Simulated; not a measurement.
```
! title: A hypothetical structure for Mg2CoS4
! method: DFT, PBE, plane-wave PAW, files of the set soft_1, scalar-relativistic, ferromagnetic start, cell and ions relaxed at zero pressure; PAW set soft_1
! program: unnamed code
! settings: cutoff 420 eV, 8×8×5 k-mesh, Fermi-Dirac occupations, smearing width 0.05 eV, collinear spin, PAW set soft 1, starting moments 2 0 0 0 0 0 0 μB
! cost: 1 run, 2.5 min in all on 4 threads of Arm Neoverse V2, shared host (the runs of this entry)
! notes: The program’s warnings: seeded moment not kept.
! space group, relaxed: C2/m
! conventional cell: a = 11.587, b = 3.628, c = 6.396 Å; α = 90.0°, β = 117.5°, γ = 90.0°
! volume per atom: 17.04 Å³ (guess 15.18)
! total moment: 0.00 μB in the cell of 7 atoms
CELL_PARAMETERS angstrom
5.79320 -1.81407 0.03841
5.79320 1.81407 0.03841
-2.98759 0.00000 5.65569
ATOMIC_POSITIONS crystal
Co 0.00000 0.00000 0.00000
S 0.63020 0.63020 0.99923
S 0.36980 0.36980 0.00077
S 0.90468 0.90468 0.60329
S 0.09532 0.09532 0.39671
Mg 0.70495 0.70495 0.68313
Mg 0.29505 0.29505 0.31687
```

[Logs are printed without paths, hosts, clocks, repeated set-up lines and the standing remarks that a program may print on its own settings, such as how far it seeks lower states.]

[Hosts, paths, dates, database ids (printed as entryN), source tags and the programs' standing remarks are cut or masked in the printed files.]
